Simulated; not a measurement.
# Metal on semiconductor: Si/CoSi2, part 5 of 5

Wanted: barrier heights, local density of states and T(E) for Si/CoSi2. The semiconductor is Si diamond(111), undoped, with its far face capped by hydrogen, and the metal is CoSi2 fluorite(111), in direct contact. After relaxation the nearest pair at the metal is Si–Si at 2.38 Å, along the normal. The common net has a side of 3.868 Å, which strains the semiconductor by +0.0 % and the metal by +2.1 %, against typed lattice constants near PBE's. The first steps treat the bulk crystals alone.

PBE DFT, plane waves, PAW files (the session's first sound run).

So far. Step 5 (T(E) from the semiconductor into the metal, atomic …): The semiconductor's channels close between -0.30 and +0.35 eV. In the worse lead the potential repeats within 7.4 meV, which the program lets pass. Step 6 (The contact's transmission, atomic planes in the …): The semiconductor's channels close between -0.30 and +0.35 eV. In the worse lead the potential repeats within 7.3 meV, which the program lets pass.

### 7. The first cell with another functional, cutoff 500 eV

This step: r2SCAN DFT, plane waves, PAW files; ballistic transmission by layer matching between semi-infinite leads.

System of this step: Si/CoSi2. The cell holds 54 atoms: 44 Si, 9 Co and 1 H. Its edges and angles: a = 3.868 Å, b = 3.868 Å, c = 96.207 Å, α = 90.0°, β = 90.0°, γ = 120.0°. Regions: left electrode, 20 atoms (20 Si); barrier, 6 atoms (6 Si); right electrode, 27 atoms (18 Si and 9 Co). Vacuum lies along c.

r2SCAN opens the gap somewhat, so the first cell is run again with it to see how the barriers share the change.

Contents of input.yaml:

```yaml
crystal:
  lattice:
    - [3.868, 0.0, 0.0]
    - [-1.934, 3.3497862618, 0.0]
    - [0.0, 0.0, 96.207361623]
  atoms:
    - { symbol: Si, position: [0.66666667, 0.33333333, 0.1611103323] }
    - { symbol: Si, position: [0.0, 0.0, 0.1693166534] }
    - { symbol: Si, position: [0.0, 0.0, 0.1939356167] }
    - { symbol: Si, position: [0.33333333, 0.66666667, 0.2021419378] }
    - { symbol: Si, position: [0.33333333, 0.66666667, 0.2267609012] }
    - { symbol: Si, position: [0.66666667, 0.33333333, 0.2349672223] }
    - { symbol: Si, position: [0.66666667, 0.33333333, 0.2595861856] }
    - { symbol: Si, position: [0.0, 0.0, 0.2677925067] }
    - { symbol: Si, position: [0.0, 0.0, 0.2924114701] }
    - { symbol: Si, position: [0.33333333, 0.66666667, 0.3006177912] }
    - { symbol: Si, position: [0.33333333, 0.66666667, 0.3252367545] }
    - { symbol: Si, position: [0.66666667, 0.33333333, 0.3334430756] }
    - { symbol: Si, position: [0.66666667, 0.33333333, 0.3580620389] }
    - { symbol: Si, position: [0.0, 0.0, 0.3662683601] }
    - { symbol: Si, position: [0.0, 0.0, 0.3908873234] }
    - { symbol: Si, position: [0.33333333, 0.66666667, 0.3990936445] }
    - { symbol: Si, position: [0.33333333, 0.66666667, 0.4237126078] }
    - { symbol: Si, position: [0.66666667, 0.33333333, 0.4319189289] }
    - { symbol: Si, position: [0.66666667, 0.33333333, 0.4565292302] }
    - { symbol: Si, position: [0.0, 0.0, 0.464718317] }
    - { symbol: Si, position: [0.0, 0.0, 0.4893260316] }
    - { symbol: Si, position: [0.33333333, 0.66666667, 0.4975113348] }
    - { symbol: Si, position: [0.33333333, 0.66666667, 0.522135181] }
    - { symbol: Si, position: [0.66666667, 0.33333333, 0.5303241061] }
    - { symbol: Si, position: [0.66666667, 0.33333333, 0.5549506693] }
    - { symbol: Si, position: [0.0, 0.0, 0.5630730917] }
    - { symbol: Si, position: [0.0, 0.0, 0.5878289912] }
    - { symbol: Co, position: [0.33333333, 0.66666667, 0.5940156342] }
    - { symbol: Si, position: [0.66666667, 0.33333333, 0.6006571143] }
    - { symbol: Si, position: [0.33333333, 0.66666667, 0.6171316695] }
    - { symbol: Co, position: [0.66666667, 0.33333333, 0.6247583841] }
    - { symbol: Si, position: [0.0, 0.0, 0.6323850988] }
    - { symbol: Si, position: [0.66666667, 0.33333333, 0.6488596539] }
    - { symbol: Co, position: [0.0, 0.0, 0.6564863686] }
    - { symbol: Si, position: [0.33333333, 0.66666667, 0.6641130833] }
    - { symbol: Si, position: [0.0, 0.0, 0.6805876384] }
    - { symbol: Co, position: [0.33333333, 0.66666667, 0.6882143531] }
    - { symbol: Si, position: [0.66666667, 0.33333333, 0.6958410678] }
    - { symbol: Si, position: [0.33333333, 0.66666667, 0.7123156229] }
    - { symbol: Co, position: [0.66666667, 0.33333333, 0.7199423376] }
    - { symbol: Si, position: [0.0, 0.0, 0.7275690523] }
    - { symbol: Si, position: [0.66666667, 0.33333333, 0.7440436074] }
    - { symbol: Co, position: [0.0, 0.0, 0.7516703221] }
    - { symbol: Si, position: [0.33333333, 0.66666667, 0.7592970367] }
    - { symbol: Si, position: [0.0, 0.0, 0.7757715919] }
    - { symbol: Co, position: [0.33333333, 0.66666667, 0.7833983066] }
    - { symbol: Si, position: [0.66666667, 0.33333333, 0.7910250212] }
    - { symbol: Si, position: [0.33333333, 0.66666667, 0.8074995764] }
    - { symbol: Co, position: [0.66666667, 0.33333333, 0.815126291] }
    - { symbol: Si, position: [0.0, 0.0, 0.8227530057] }
    - { symbol: Si, position: [0.66666667, 0.33333333, 0.8392275608] }
    - { symbol: Co, position: [0.0, 0.0, 0.8468542755] }
    - { symbol: Si, position: [0.33333333, 0.66666667, 0.8544809902] }
    - { symbol: H, position: [0.66666667, 0.33333333, 0.1455190098] }
kpoints:
  mp_grid: { grid: [8, 8, 1] }
scf:
  occupations: { method: fermi_dirac, width: 0.1 }
  max_iter: 150
hamiltonian:
  xc: r2scan
efield:
  axis: 3
  dipole_correction: true
output:
  transmission:
    kmesh: [12, 12]
    e_range: [-2.5, 2.5]
    de: 0.05
    leads: [[8, 10], [39, 42]]
  dos: { projected: true, e_range: [-6, 5], de: 0.05 }
  write_potential: true
  write_density: true
  volumetric_format: npy
```

On the command line:

```
$ dft run input.yaml --threads 8 --pin off --max-ram 24576MiB --backend cpu --events-out ev --progress --plain --runs-dir out
```

Numbers of over 12 decimals in the logs are rounded to 6 here.

Output:

```text
[...]
Crystal: 54 atoms, lattice volume = 1246.556 Å³
Basis set: ecut = 500 eV, 31425 PW (Γ), exchange–correlation on 120×120×2880 points (64 copies of the dense FFT grid, shifted against one another)
Bands: 219, of which v1, the nominal top of the filled ones, is band 165 counted from 1 (164 counted from 0)
Symmetry: 6 space group operations
[...]
k-points: 10 of 64 (time reversal used)
[...]
SCF iter   1: F=—  HF=-74326.315899 eV  |F-HF|=—  |Δ(HF+E_count)|=         —  Δρ=1.20e-2  dr2=1.43e1  dr2_τ=6.86e-1  ethr=1.77e-3  p=-0.068 e·Å  D=-9.91e-3 V/Å  ΔV_dip=0.95 eV  dr2_dipole=3.22e0  V_vac-E_F(+/−)=4.80/3.84 eV  ⟨swp⟩=8.9  Hψ=11933  notcnv=0  defer=122
[...]
SCF iter  20: F=-74326.993229 eV  HF=-74326.993229 eV  |F-HF|=1.05e-9  |Δ(HF+E_count)|=   5.79e-9  Δρ=1.73e-6  dr2=9.86e-8  dr2_τ=2.11e-9  ethr=3.03e-11  p=-0.052 e·Å  D=-7.49e-3 V/Å  ΔV_dip=0.72 eV  dr2_dipole=3.38e-10  V_vac-E_F(+/−)=5.12/4.40 eV  ⟨swp⟩=18.2  Hψ=11678  notcnv=0
SCF 1 converged in 20 iterations: F = -74326.993229 eV  dr2 = 9.86e-8
[...]
transmission: 112 of 1064 steps passed
transmission: 224 of 1064 steps passed
[...]
transmission: 1064 of 1064 steps passed
[...]
SCF converged after 20 iterations
Free energy (F): -74326.993229 eV
[...]
Internal energy: -74326.640686 eV  (E = F + TS)
E sigma→0 (E₀):  -74326.816958 eV
Entropy (-TS):   -0.352543 eV (-6.529 meV/atom)
Fermi energy:    4.858781 eV
Dipole field:    D = -0.007479 V/Å  (p = -0.051522 e·Å, saw-weighted, corrected)
Work function:   Φ+ = 5.1151 eV   Φ− = 4.3955 eV
[...]
--- Band table (eV; the first three rows and the last of 10) ---
  k-point 0: bands = [... 161 lower, 6.2055, 6.2753, 6.3078, 6.3599, 6.4264, 6.5058, 6.5661, 6.5661, ... 50 higher]
  k-point 1: bands = [... 161 lower, 5.8060, 5.9298, 6.0076, 6.2842, 6.4373, 6.4603, 6.5772, 6.6640, ... 50 higher]
  k-point 2: bands = [... 161 lower, 4.7481, 4.7811, 5.0709, 5.4020, 5.4036, 5.7070, 5.8292, 5.9264, ... 50 higher]
  k-point 9: bands = [... 161 lower, 3.9717, 4.1081, 4.2421, 4.3414, 4.3467, 4.3782, 4.3898, 4.9461, ... 50 higher]
--- Transmission ---
  basis      : 139 plane waves across, 56 finite elements along
  points     : 19, standing for a mesh of 12 x 12
[...]
channels       : 0.000000e0 a spin
[...]
slowest decay  : 0.0910 /Å at (0.0000, 0.0000)
[...]
channels       : 1.270833e0 a spin
[...]
slowest decay  : 0.0935 /Å at (0.4167, 0.0833)
  junction   : crystal 0 to crystal 1, 36.03 to 67.74 Å
    transmission   : 0.000000e0 a spin
[...]
```

The job ended after 6.8 min (8 threads of Arm Neoverse V2, shared host; peak memory 14 GiB).

Numbers from this step:

| Quantity | Value |
| --- | --- |
| free energy | -74326.9932 eV |
| Fermi energy | 4.859 eV |
| potential step in the lower lead | 1.2 meV |
| potential step in the upper lead | 8.9 meV |
| work function, upper face | 5.115 eV |
| work function, lower face | 4.396 eV |
| dipole along the normal | -0.05152 e·Å |
| dipole's counter field | -0.007479 V/Å |

One spin. Transmission, zone mean against energy, zero at the Fermi level:

```csv
energy (eV),"transmission, zone mean"
-2.400,0.547
-2.200,0.395
-2.000,0.404
-1.800,0.380
-1.600,0.487
-1.400,0.204
-1.200,0.135
-1.000,0.0953
-0.800,0.0743
-0.600,0.0381
-0.400,0.00257
-0.200,0
0.000,0
0.200,0
0.400,0
0.600,0.00956
0.800,0.0225
1.000,0.0108
1.200,0.0496
1.400,0.0984
1.600,0.0553
1.800,0.214
2.000,0.419
2.200,0.638
2.400,0.854
```

One spin. Table of open channels, zone mean by energy, zero at the Fermi level:

```csv
energy (eV),lower lead,upper lead
-2.400,1.63,1.19
-2.200,1.59,1.48
-2.000,1.47,1.53
-1.800,1.34,1.83
-1.600,1.02,1.98
-1.400,0.771,1.19
-1.200,0.646,1.59
-1.000,0.354,1.47
-0.800,0.312,1.88
-0.600,0.146,1.88
-0.400,0.0208,1.83
-0.200,0,1.52
0.000,0,1.27
0.200,0,1.23
0.400,0,0.979
0.600,0.125,0.979
0.800,0.333,0.854
1.000,0.5,0.611
1.200,0.75,0.597
1.400,0.917,0.472
1.600,1.32,0.431
1.800,1.49,0.757
2.000,1.99,0.882
2.200,2.11,1.09
2.400,2.30,1.47
```

Projected DOS an atom over height of the atomic layer and energy from the Fermi level. Layers: H Si Si Si Si Si Si Si Si Si Si Si Si Si Si Si Si Si Si Si Si Si Si Si Si Si Si Si Co Si Si Co Si Si Co Si Si Co Si Si Co Si Si Co Si Si Co Si Si Co Si Si Co Si; projections on atoms miss part of the total, and the computed bands can run out at the top of the range; a column is the mean of 4 neighbouring layers, the last of those left over.

Ten even steps from '0' (0.00 states/eV) to '9' (2.34 states/eV), each cell a mean:
```
00000000000000
11111111111111
22222221222211
22222221100111
12222221111111
22222222222211
11111111000001
01111100000002
00000000000001
00000001011112
00000001112114
00000004334324
01111116336339
12222219559558
22222224224225
22222223223223
23333222222222
12222222334332
12222223223221
11111111111111
00000001111110
00000001111110
```
Columns: height of the atomic layer (Å) from 16.1 to 81.8 (not evenly spaced); rows upwards: energy from the Fermi level (eV) from -6 to 5.

The semiconductor's channels close between -0.40 and +0.45 eV. In the worse lead the potential repeats within 8.9 meV, which the program lets pass.

### 8. What came out

```json
{
 "valence edge of the semiconductor lead against the Fermi level, 6 planes": "-0.30 eV",
 "conduction edge of the semiconductor lead against the Fermi level, 6 planes": "+0.35 eV",
 "valence edge of the semiconductor lead against the Fermi level, 10 planes": "-0.30 eV",
 "conduction edge of the semiconductor lead against the Fermi level, 10 planes": "+0.35 eV",
 "valence edge of the semiconductor lead against the Fermi level, r2SCAN": "-0.40 eV",
 "conduction edge of the semiconductor lead against the Fermi level, r2SCAN": "+0.45 eV"
}
```

In words: The metal's Fermi level lies in the gap of the semiconductor, 0.35 eV under the first conduction channel and 0.30 eV over the last valence one, as read in the lead, away from the contact; bands can bend on the way there. The edges are read from the typed mesh and energy grid, to 0.05 eV at best. Adding 4 atomic planes to the layer under the metal moves the conduction edge by +0.00 eV, about one grid step or less. r2SCAN moves the edges to -0.40 and +0.45 eV, 0.85 eV apart on the grid against 0.65 eV. The semiconductor is undoped and only a few nanometres thick, with its far face capped by hydrogen. A semilocal functional narrows gaps, and the two barriers add up to the gap, so their sum is too small. No spin-orbit coupling, phonons, disorder or image charges enter; the interfaces are ordered, one cell wide and lattice-matched by strain. Semilocal gaps are too small, which can bring a band edge of the barrier nearer to the Fermi level than it is.

[Logs are printed without paths, hosts, clocks, repeated set-up lines and the standing remarks that a program may print on its own settings, such as how far it seeks lower states.]

[Hosts, paths, dates, database ids (printed as entryN), source tags and the programs' standing remarks are cut or masked in the printed files.]
